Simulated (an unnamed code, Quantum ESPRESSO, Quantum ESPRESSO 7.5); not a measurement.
# Ga2S2, 1 layer: biaxial strain by an ASE script

Aim: band edges, gap and stiffness of Ga2S2, 1 layer under biaxial strain.

Main program and level: Quantum ESPRESSO 7.5; plane-wave DFT, PBE, GBRV ultrasoft pseudopotentials (geometry by the unnamed code with PAW datasets; geometry under PBE).

## (1) Set-up

The cell holds 4 atoms: 2 S and 2 Ga. Cell: a = 3.588 Å, b = 3.588 Å, c = 19.439 Å, α = 90.0°, β = 90.0°, γ = 120.0°. It derives from Ga2S2. Vacuum lies along c.

## (2) Geometry from the unnamed code

A relaxation in the unnamed code fixes the structure of this slab for the runs on it.

Contents of input.yaml:

```yaml
crystal:
  lattice:
    - [3.588, 0.0, 0.0]
    - [-1.794, 3.1072991488, 0.0]
    - [0.0, 0.0, 19.4387516104]
  atoms:
    - { symbol: S, position: [0.3333333333, 0.6666666667, 0.385827246] }
    - { symbol: Ga, position: [0.0, 0.0, 0.437238768] }
    - { symbol: Ga, position: [0.0, 0.0, 0.562761232] }
    - { symbol: S, position: [0.3333333333, 0.6666666667, 0.614172754] }
kpoints:
  mp_grid: { grid: [12, 12, 1] }
hamiltonian:
  xc: pbe
scf:
  occupations: { method: fermi_dirac, width: 0.05 }
  convergence: { dr2_threshold: 1.0e-08 }
efield:
  axis: 3
  dipole_correction: true
  ramp_position: 0.97
  ramp_width: 0.04
relax:
  f_tol: 0.01
  cell: { fix: [c, alpha, beta] }
output:
  write_potential: true
  write_density: true
  volumetric_format: npy
```

The run is started by

```sh
> dft run input.yaml --threads 2 --pin off --max-ram 4096MiB --backend cpu --events-out ev --progress --plain --runs-dir out
```

Numbers of over 12 decimals in the logs are rounded to 6 here.

What it wrote:

```text
Warning: relax.cell: scf.convergence.dr2_threshold = 1e-8 eV is looser than the 4e-10 eV advised for a relaxation that steers and ends on the stress (1e-10 eV for each atom of the cell: 4). What an SCF threshold leaves in a stress goes as its square root, and in the free energy as the threshold itself, and one threshold admits the most on a small cell: [figures from the program's tests cut] Set scf.convergence.dr2_threshold to 4e-10 eV or tighter. The threshold is an SCF's pass mark: one that does not reach it within its budget of iterations ends unconverged, or closes short of it on a stop that the run arms, and scf.convergence.dr2_threshold's page says what that costs each kind of run
Engine: dft, aarch64-unknown-linux-gnu
Pseudopotentials: kind: paw
Pseudopotential: S, paw, valence charge 6, recommended cutoff 420 eV (normal), S.paw
Pseudopotential: Ga, paw, valence charge 13, recommended cutoff 420 eV (normal), Ga.paw
Functional definition: PBE
  parameter kappa = 0.804
  parameter beta = 0.066725
  exchange = pbe_x(kappa = kappa, mu = beta*pi^2/3)
  correlation = pbe_c(beta = beta)
Crystal: 4 atoms, lattice volume = 216.722 Å³
Basis set: ecut = 420 eV, 4139 PW (Γ), exchange–correlation on 48×48×270 points (8 copies of the dense FFT grid, shifted against one another)
Bands: 23, of which v1, the nominal top of the filled ones, is band 19 counted from 1 (18 counted from 0)
Symmetry: 6 space group operations
k-points: 19 of 144 (time reversal used)
Non-local potential: S, projectors of the file, l = 0: 2, l = 1: 2, l = 2: 2
Non-local potential: Ga, projectors of the file, l = 0: 2, l = 1: 2, l = 2: 3, l = 3: 1
PAW form: soft (Blöchl's): semilocal exchange-correlation on the pseudo side does not see the compensation charge
PAW one-centre angular grid: S, 110 points (default); XC on 64 Gauss nodes
PAW one-centre angular grid: Ga, 590 points (default); XC on 64 Gauss nodes
Initial density: superposition of atomic densities (neutral atoms: chi_scale 0, normalization atom), corrected by the library's trained network
Initial wavefunctions: pseudopotential atomic-orbital guess
Functional: x = pbe(κ = 0.804, μ = 0.219515), c = pbe(β = 0.066725)
SCF iter   1: F=—  HF=-9372.688237 eV  |F-HF|=—  |Δ(HF+E_count)|=         —  Δρ=1.24e-3  dr2=5.14e-3  ethr=1.77e-3  p=0.000 e·Å  D=3.55e-4 V/Å  ΔV_dip=-0.01 eV  dr2_dipole=5.88e-7  V_vac-E_F(+/−)=4.82/4.83 eV  ⟨swp⟩=7.1  Hψ=2315  notcnv=0
efield: sawtooth ramp at fractional position 0.9700 (set: `efield.ramp_position`, or a place that a band, a saddle search or an elastic batch's reference lends), width 0.0400; the density the first Hamiltonian is built on has a dipole p = 0.000 e·Å; the dipole correction subtracts the counter field D = 3.55e-4 V/Å, which shifts the + side's vacuum level by -0.01 eV against the − side's; the planar-averaged density in the ramp window peaks in size at 4.3e-5 e/Å³
preconditioner: auto → Resta (q_TF=auto, 2.041 Å⁻¹)  ε∞=2.2  [insulator: Δε(μ)=2.273 eV  Ē_g=14.325 eV  σ=0.050 eV  W_gap=1.00  n_scr=18 (ndim 8)  ℏωp=15.5 eV  f_vac=0.599  D(μ)=0.00/eV (n_scr^D=0)  ε∞_Penn≈2.2  vacuum switching on, ρ_ref=1.5e-2 e/Å³]
SCF iter   2: F=—  HF=-9372.686009 eV  |F-HF|=—  |Δ(HF+E_count)|=   2.23e-3  Δρ=4.58e-4  dr2=5.02e-4  ethr=1.35e-5  p=0.000 e·Å  D=1.79e-5 V/Å  ΔV_dip=-0.00 eV  dr2_dipole=1.62e-7  V_vac-E_F(+/−)=4.79/4.79 eV  ⟨swp⟩=2.0  Hψ=934  notcnv=0
SCF iter   3: F=—  HF=-9372.686502 eV  |F-HF|=—  |Δ(HF+E_count)|=   4.93e-4  Δρ=2.34e-4  dr2=9.32e-5  ethr=1.32e-6  p=0.000 e·Å  D=9.64e-5 V/Å  ΔV_dip=-0.00 eV  dr2_dipole=1.54e-7  V_vac-E_F(+/−)=4.79/4.79 eV  ⟨swp⟩=3.0  Hψ=815  notcnv=0
SCF iter   4: F=—  HF=-9372.686952 eV  |F-HF|=—  |Δ(HF+E_count)|=   4.50e-4  Δρ=5.92e-5  dr2=8.40e-6  ethr=2.45e-7  p=-0.000 e·Å  D=-1.34e-4 V/Å  ΔV_dip=0.00 eV  dr2_dipole=6.22e-7  V_vac-E_F(+/−)=4.78/4.78 eV  ⟨swp⟩=3.3  Hψ=896  notcnv=0
SCF iter   5: F=—  HF=-9372.686988 eV  |F-HF|=—  |Δ(HF+E_count)|=   3.62e-5  Δρ=2.33e-5  dr2=2.88e-6  ethr=2.21e-8  p=0.000 e·Å  D=1.37e-4 V/Å  ΔV_dip=-0.00 eV  dr2_dipole=8.74e-7  V_vac-E_F(+/−)=4.78/4.78 eV  ⟨swp⟩=2.0  Hψ=798  notcnv=0
SCF iter   6: F=—  HF=-9372.686988 eV  |F-HF|=—  |Δ(HF+E_count)|=   2.68e-7  Δρ=1.19e-5  dr2=8.44e-7  ethr=7.58e-9  p=-0.000 e·Å  D=-9.63e-5 V/Å  ΔV_dip=0.00 eV  dr2_dipole=2.69e-7  V_vac-E_F(+/−)=4.78/4.78 eV  ⟨swp⟩=2.1  Hψ=526  notcnv=0
SCF iter   7: F=—  HF=-9372.686989 eV  |F-HF|=—  |Δ(HF+E_count)|=   4.45e-7  Δρ=4.10e-6  dr2=6.25e-8  ethr=2.22e-9  p=-0.000 e·Å  D=-2.33e-5 V/Å  ΔV_dip=0.00 eV  dr2_dipole=5.32e-9  V_vac-E_F(+/−)=4.78/4.78 eV  ⟨swp⟩=2.9  Hψ=807  notcnv=0
SCF iter   8: F=-9372.686989 eV  HF=-9372.686989 eV  |F-HF|=5.58e-8  |Δ(HF+E_count)|=   2.28e-7  Δρ=1.59e-6  dr2=5.79e-9  ethr=2.63e-11  p=-0.000 e·Å  D=-1.37e-5 V/Å  ΔV_dip=0.00 eV  dr2_dipole=3.74e-10  V_vac-E_F(+/−)=4.78/4.78 eV  ⟨swp⟩=9.3  Hψ=3262  notcnv=0
SCF 1 converged in 8 iterations: F = -9372.686989 eV  dr2 = 5.79e-9
  greatest PAW one-centre occupation: 0.994 electrons in one spin orbital (limit 2), on the Ga atom at site 2 (counted from 0), in its partial waves of l = 2
relax step   1: F+E_penalty+E_count = -9372.68698887 eV  Δ(F+E_penalty+E_count) = +0.000e0 eV  max|allowed force component| = 9.173e-1 eV/Å  Δτ_max = 0.0000 Å  P = +1.883 GPa  Ω = 216.722 Å³  fix = [c, alpha, beta]  reactions: c +1.836 GPa  (8 SCF iters, accepted)
Crystal: 4 atoms, lattice volume = 216.844 Å³
Initial density: handed on by an earlier stage of this run
Initial wavefunctions: those handed on with the density
iter 1 solved again at ethr=1.12e-4 eV; its pass at ethr=3.10e-3 eV (dr2=4.27e-2 eV) is discarded
SCF iter   1: F=—  HF=-9372.792128 eV  |F-HF|=—  |Δ(HF+E_count)|=         —  Δρ=3.30e-3  dr2=3.94e-2  ethr=1.12e-4  p=-0.000 e·Å  D=-1.11e-5 V/Å  ΔV_dip=0.00 eV  dr2_dipole=2.93e-10  V_vac-E_F(+/−)=4.86/4.86 eV  ⟨swp⟩=1.3  Hψ=2612  notcnv=0
efield: sawtooth ramp at fractional position 0.9700 (set: `efield.ramp_position`, or a place that a band, a saddle search or an elastic batch's reference lends), width 0.0400; the density the first Hamiltonian is built on has a dipole p = -0.000 e·Å; the dipole correction subtracts the counter field D = -1.11e-5 V/Å, which shifts the + side's vacuum level by +0.00 eV against the − side's; the planar-averaged density in the ramp window peaks in size at 9.6e-6 e/Å³
[...]
SCF iter   8: F=-9372.794278 eV  HF=-9372.794278 eV  |F-HF|=1.04e-9  |Δ(HF+E_count)|=   2.78e-9  Δρ=5.93e-7  dr2=5.31e-10  ethr=2.63e-11  p=-0.000 e·Å  D=-8.75e-6 V/Å  ΔV_dip=0.00 eV  dr2_dipole=1.82e-11  V_vac-E_F(+/−)=4.97/4.97 eV  ⟨swp⟩=8.1  Hψ=3039  notcnv=0
SCF 3 converged in 8 iterations: F = -9372.794278 eV  dr2 = 5.31e-10
  greatest PAW one-centre occupation: 0.995 electrons in one spin orbital (limit 2), on the Ga atom at site 2 (counted from 0), in its partial waves of l = 2
relax step   3: F+E_penalty+E_count = -9372.79427756 eV  Δ(F+E_penalty+E_count) = -1.053e-2 eV  max|allowed force component| = 2.180e-2 eV/Å  Δτ_max = 0.0017 Å  P = +0.109 GPa  Ω = 220.671 Å³  energy of the carried Pulay correction = -3.219e-4 eV  fix = [c, alpha, beta]  reactions: c +0.031 GPa  (8 SCF iters, accepted)
[...]
relax step   4: F+E_penalty+E_count = -9372.79463903 eV  Δ(F+E_penalty+E_count) = -3.615e-4 eV  max|allowed force component| = 1.315e-3 eV/Å  Δτ_max = 0.0016 Å  P = +0.006 GPa  Ω = 221.660 Å³  energy of the carried Pulay correction = -4.016e-4 eV  fix = [c, alpha, beta]  reactions: c +0.004 GPa  (7 SCF iters, accepted)
Basis set: ecut = 420 eV, 4277 PW (Γ), exchange–correlation on 50×50×270 points (8 copies of the dense FFT grid, shifted against one another)
Initial wavefunctions: pseudopotential atomic-orbital guess (no wavefunctions were taken with the density)
iter 1 solved again at ethr=1.01e-7 eV; its pass at ethr=3.10e-3 eV (dr2=3.84e-5 eV) is discarded
SCF iter   1: F=—  HF=-9372.789461 eV  |F-HF|=—  |Δ(HF+E_count)|=         —  Δρ=2.49e-4  dr2=3.18e-6  ethr=1.01e-7  p=-0.000 e·Å  D=-8.26e-6 V/Å  ΔV_dip=0.00 eV  dr2_dipole=1.27e-12  V_vac-E_F(+/−)=4.99/4.99 eV  ⟨swp⟩=4.1  Hψ=3932  notcnv=0
efield: sawtooth ramp at fractional position 0.9700 (set: `efield.ramp_position`, or a place that a band, a saddle search or an elastic batch's reference lends), width 0.0400; the density the first Hamiltonian is built on has a dipole p = -0.000 e·Å; the dipole correction subtracts the counter field D = -8.26e-6 V/Å, which shifts the + side's vacuum level by +0.00 eV against the − side's; the planar-averaged density in the ramp window peaks in size at 9.5e-6 e/Å³
preconditioner: auto → Resta (q_TF=auto, 2.033 Å⁻¹)  ε∞=2.2  [insulator: Δε(μ)=2.366 eV  Ē_g=14.043 eV  σ=0.050 eV  W_gap=1.00  n_scr=30 (ndim 8)  ℏωp=15.4 eV  f_vac=0.591  D(μ)=0.00/eV (n_scr^D=0)  ε∞_Penn≈2.2  vacuum switching on, ρ_ref=1.4e-2 e/Å³]
SCF iter   2: F=—  HF=-9372.793082 eV  |F-HF|=—  |Δ(HF+E_count)|=   3.62e-3  Δρ=1.25e-4  dr2=9.94e-7  ethr=8.36e-9  p=-0.000 e·Å  D=-8.58e-6 V/Å  ΔV_dip=0.00 eV  dr2_dipole=2.13e-11  V_vac-E_F(+/−)=4.99/4.99 eV  ⟨swp⟩=3.9  Hψ=957  notcnv=0
SCF iter   3: F=—  HF=-9372.794906 eV  |F-HF|=—  |Δ(HF+E_count)|=   1.82e-3  Δρ=2.14e-5  dr2=3.69e-7  ethr=2.62e-9  p=-0.000 e·Å  D=-5.69e-6 V/Å  ΔV_dip=0.00 eV  dr2_dipole=2.44e-10  V_vac-E_F(+/−)=4.98/4.98 eV  ⟨swp⟩=3.2  Hψ=847  notcnv=0
SCF iter   4: F=—  HF=-9372.795020 eV  |F-HF|=—  |Δ(HF+E_count)|=   1.13e-4  Δρ=2.76e-6  dr2=6.16e-9  ethr=2.63e-11  p=-0.000 e·Å  D=-9.58e-6 V/Å  ΔV_dip=0.00 eV  dr2_dipole=1.27e-10  V_vac-E_F(+/−)=4.98/4.98 eV  ⟨swp⟩=10.3  Hψ=4068  notcnv=0
SCF iter   5: F=-9372.795024 eV  HF=-9372.795024 eV  |F-HF|=2.69e-7  |Δ(HF+E_count)|=   4.32e-6  Δρ=6.48e-7  dr2=1.45e-9  ethr=1.62e-11  p=-0.000 e·Å  D=-6.00e-6 V/Å  ΔV_dip=0.00 eV  dr2_dipole=1.73e-10  V_vac-E_F(+/−)=4.98/4.98 eV  ⟨swp⟩=6.5  Hψ=3085  notcnv=0
SCF 5 converged in 5 iterations: F = -9372.795024 eV  dr2 = 1.45e-9
relax step   5: F+E_penalty+E_count = -9372.79502442 eV  Δ(F+E_penalty+E_count) = -3.854e-4 eV  max|allowed force component| = 1.243e-3 eV/Å  Δτ_max = 0.0000 Å  P = +0.005 GPa  Ω = 221.660 Å³  fix = [c, alpha, beta]  reactions: c +0.003 GPa  stress off target by 5.98e-3 GPa on what of the cell is left free  SCF on the basis re-selected at this cell (its energy is not comparable with the rows above)  (5 SCF iters)
basis re-selected at this cell: Δ(F+E_penalty+E_count) = -3.854e-4 eV, ΔP = -0.001 GPa vs the last step (what re-selecting the basis moved, of the pressure what is left beyond the Pulay correction that the steps carried, after the strain that the cell walked since its last selection, with what the two solves' SCF thresholds leave and, on support functions, any second-order correction that the steps lacked; it is no measure of the basis error at this ecutwfc). The dense FFT grid was sized anew with the basis: this SCF ran on 25×25×135 points, the steps before it on 24×24×135, so part of this shift can come from that change (see relax.cell in the input reference). [rest of the remark cut]
WARN: The input density's exchange-correlation potential varies sharply where the density is thin. Do not read a vacuum level from v_tot or v_xc, or from such a field of the output density. On a cell that repeats whose density bears no net charge and no dipole along the vacuum's axis use v_es (v_loc + v_h of the components); under efield.dipole_correction with no amplitude use v_es + v_field, which holds any external [...]
SCF converged after 5 iterations
Free energy (F): -9372.795024 eV
Harris-Foulkes:  -9372.795024 eV  (|F-HF|=2.69e-7)
Internal energy: -9372.795024 eV  (E = F + TS)
E sigma→0 (E₀):  -9372.795024 eV
Fermi energy:    -0.346322 eV
Dipole field:    D = -0.000023 V/Å  (p = -0.000028 e·Å, saw-weighted, corrected)
Work function:   Φ+ = 4.9852 eV   Φ− = 4.9848 eV
Levels:          The Fermi level and band energies are counted from a zero that moves with the ramp; work functions are not
--- Per-component energies (eV) ---
  E_band       = -432.447338
  E_kinetic    = 442.661403
  E_local      = -22205.526327  (includes V_loc(G=0)·N_el)
  E_nonlocal   = 907.639918
  E_hartree    = 10773.066685
  E_xc         = -330.956450
  E_vxc        = -288.885658  (∫ρ·V_xc dr)
  E_paw        = -5179.514202  (= ΣΔE_a)
  E_vpaw       = -834.474408  (= ΣTr[D̂ρ^β])
  E_aug_tail   = -0.000206  (compensation charges beyond the density's cutoff)
  E_efield     = 0.000000  (sawtooth field / dipole correction)
  E_vefield    = 0.000168  (∫n·V_field dr)
  E_ewald      = 6219.834155
  E_smearing   = -0.000000  (= −TS)
  E_closure    = -0.000000  (closes the sum)
  Σ components = -9372.795024   (vs F -9372.795024, Δ=0.00e0)
--- Forces (eV/Å), atoms counted from 1 ---
  atom   1  S      0.00000000    -0.00000000    -0.00120773
  atom   2  Ga    -0.00000000     0.00000000     0.00080554
  atom   3  Ga     0.00000000     0.00000000    -0.00083733
  atom   4  S      0.00000000    -0.00000000     0.00124380
  max |Σ_I F_I| component: 4.28e-6 eV/Å
--- Stress (GPa, compression-positive) ---
        0.005978       0.000000      -0.000000
        0.000000       0.005978       0.000000
       -0.000000       0.000000       0.002589
  P = ⅓ Tr σ = 0.0048 GPa (0.048 kbar)
--- Band table (eV; the first three rows and the last of 19) ---
  k-point 0: bands = [... 15 lower, -2.5140, -2.4182, -2.4182, -1.7006, 0.7726, 1.8692, 3.6546, 3.6546]
  k-point 1: bands = [... 15 lower, -2.8820, -2.6218, -2.5137, -1.6310, 1.1708, 2.2432, 3.3257, 3.7866]
  k-point 2: bands = [... 15 lower, -3.6375, -2.8918, -2.7554, -1.5993, 1.7301, 2.1918, 3.5029, 4.0689]
  k-point 18: bands = [... 15 lower, -5.3002, -3.7695, -3.1531, -2.9435, 1.1724, 2.1642, 3.3681, 4.1992]
--- Relaxed structure (4 steps of the walk, 4 accepted, 1 SCFs on fresh bases) ---
  F+E_penalty+E_count = -9372.79502442 eV   max|allowed force component| = 1.243e-3 eV/Å   (the final SCF, on the basis selected at the relaxed cell)
  cell:  # Å, volume = 221.6601 Å³
    - [3.628643, 0.0, 0]
    - [-1.814321, 3.142497, 0]
    - [0, 0, 19.4387516104]
  atoms:
    - { symbol: S, position: [0.333333, 0.666667, 0.380703] }
    - { symbol: Ga, position: [0, -3.7007434155248937e-17, 0.436434] }
    - { symbol: Ga, position: [0, -3.7007434155248937e-17, 0.563566] }
    - { symbol: S, position: [0.333333, 0.666667, 0.619297] }
```

Run time: 25 s. Hardware: 2 threads of Arm Neoverse V1, shared host; peak memory 0.45 GiB.

Step by step:

```tsv
step	energy less that of the first step (eV)	largest force component (eV/Å)	pressure (GPa)	volume (Å³)
1	0.0000	0.9173	1.88	216.72
2	-0.0968	0.1550	0.59	216.84
3	-0.1073	0.0218	0.11	220.67
4	-0.1076	0.0013	0.01	221.66
5*	-0.1080	0.0012	0.00	221.66
```

Relaxation steps marked * repeat the geometry before them on a plane-wave basis chosen anew for their cell, so energy and pressure can jump there.

```tsv
cell as run	before	after	change
a (Å)	3.588	3.629	+1.1 %
b (Å)	3.588	3.629	+1.1 %
```

The atoms that moved most (Å, along periodic axes as changes of fractional coordinates times the final cell, across vacuum about the mean position):

```tsv
atom	dx	dy	dz	length
S1	0.000	0.000	-0.100	0.100
S4	0.000	0.000	0.100	0.100
Ga3	0.000	0.000	0.016	0.016
Ga2	0.000	0.000	-0.016	0.016
```

Final coordinates:

```cif
data_structure
_symmetry_space_group_name_H-M 'P 1'
_symmetry_Int_Tables_number 1
_cell_length_a 3.6286
_cell_length_b 3.6286
_cell_length_c 19.4388
_cell_angle_alpha 90.000
_cell_angle_beta 90.000
_cell_angle_gamma 120.000
_cell_volume 221.66
loop_
_atom_site_label
_atom_site_type_symbol
_atom_site_fract_x
_atom_site_fract_y
_atom_site_fract_z
_atom_site_occupancy
S1 S 0.33333 0.66667 0.38070 1
Ga2 Ga 0.00000 0.00000 0.43643 1
Ga3 Ga 0.00000 0.00000 0.56357 1
S4 S 0.33333 0.66667 0.61930 1
```

This step gave:

```
free energy                                                      : -9372.7950 eV
Fermi energy                                                     : -0.3463 eV
gap by band count                                                : 2.367 eV
symmetry operations                                              : 6
dipole along the normal                                          : -2.79e-5 e·Å
vacuum level at the upper face over a Fermi level inside the gap : 4.985 eV
vacuum level at the lower face over a Fermi level inside the gap : 4.985 eV
```

(Part 1 of 2 ends here.)

[Logs are printed without paths, hosts, clocks, repeated set-up lines and the standing remarks that a program may print on its own settings, such as how far it seeks lower states.]

[Hosts, paths, dates, database ids (printed as entryN), source tags and the programs' standing remarks are cut or masked in the printed files.]

[Maps of the electrostatic potential energy from the unnamed code leave out the sawtooth potential of an applied field or a dipole correction, so their vacuum need not be flat; planar profiles and work functions include it.]
